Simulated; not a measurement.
## AlP, zinc blende: band edges under a change of volume

How fast do the gaps move when the cell is scaled evenly? The geometries come from the semilocal relaxation.

Calculated with an electronic-structure code, HSE06, PAW files of the set soft_1, cutoff 600 eV, Fermi–Dirac smearing 0.02 eV, k-mesh 6×6×6, no spin polarisation, no spin-orbit coupling.

Reference cell, relaxed at zero pressure with PBEsol (F-43m): a = 3.8680 Å, b = 3.8680 Å, c = 3.8680 Å, α = 60.00°, β = 60.00°, γ = 60.00°.

```csv
atom,x,y,z
P,0.7500,0.7500,0.7500
Al,0.0000,0.0000,0.0000
```

Levels are read on the k-mesh and along lines from Γ to X = (0.5, 0, 0.5), L = (0.5, 0.5, 0.5), K = (0.375, 0.375, 0.75) and W = (0.5, 0.25, 0.75) in the reciprocal basis of this cell (the letters only name these points), and count from the highest filled level.

| ln(V/V0) | gap (eV) | direct gap at Γ (eV) | lowest empty at X (eV) | lowest empty at K (eV) |
| --- | --- | --- | --- | --- |
| −0.0619 | 2.152 | 4.767 | 2.152 | 3.142 |
| −0.0408 | 2.197 | 4.572 | 2.197 | 3.162 |
| 0.0000 | 2.277 | 4.198 | 2.277 | 3.195 |
| 0.0198 | 2.314 | 4.018 | 2.314 | 3.208 |
| 0.0392 | 2.348 | 3.842 | 2.348 | 3.220 |
| 0.0583 | 2.380 | 3.671 | 2.380 | 3.230 |

**Question.** Fit the direct gap at Γ and give it at ln(V/V0) = −0.0202, a row left out above.

A straight line through the 6 rows: the means are 0.002433 for ln(V/V0) and 4.178 for the level, Σ(Δx)² = 0.01079 and ΣΔxΔy = −0.09843, so the slope is −0.09843/0.01079 = −9.1239 and the intercept 4.178 − (−9.1239)(0.002433) = 4.2002.

The slope is the volume deformation potential of this gap, −9.12 eV, as a mean over the range. The line gives 4.385 eV. The run itself gives 4.383 eV, so the estimate misses by 0.002 eV; the fitted rows themselves lie up to 0.003 eV off the law.

The gap lies below the direct one at Γ in every row.

Measured cost of this study's runs, whether or not they are used above (AlP, 2 atoms, cutoff 600 eV), all on 8 threads of Arm Neoverse V1, shared host:

| run | level | k-mesh | runs | wall time |
| --- | --- | --- | --- | --- |
| cell relaxation | PBEsol | 9×9×9 | 1 | 2.1 s |
| relaxation of atoms and bands | PBEsol | 9×9×9 | 7 | 1.3 to 2 s each |
| SCF and bands | HSE06 | 6×6×6 | 7 | 1.9 to 2.3 min each |

[Logs are printed without paths, hosts, clocks, repeated set-up lines and the standing remarks that a program may print on its own settings, such as how far it seeks lower states.]
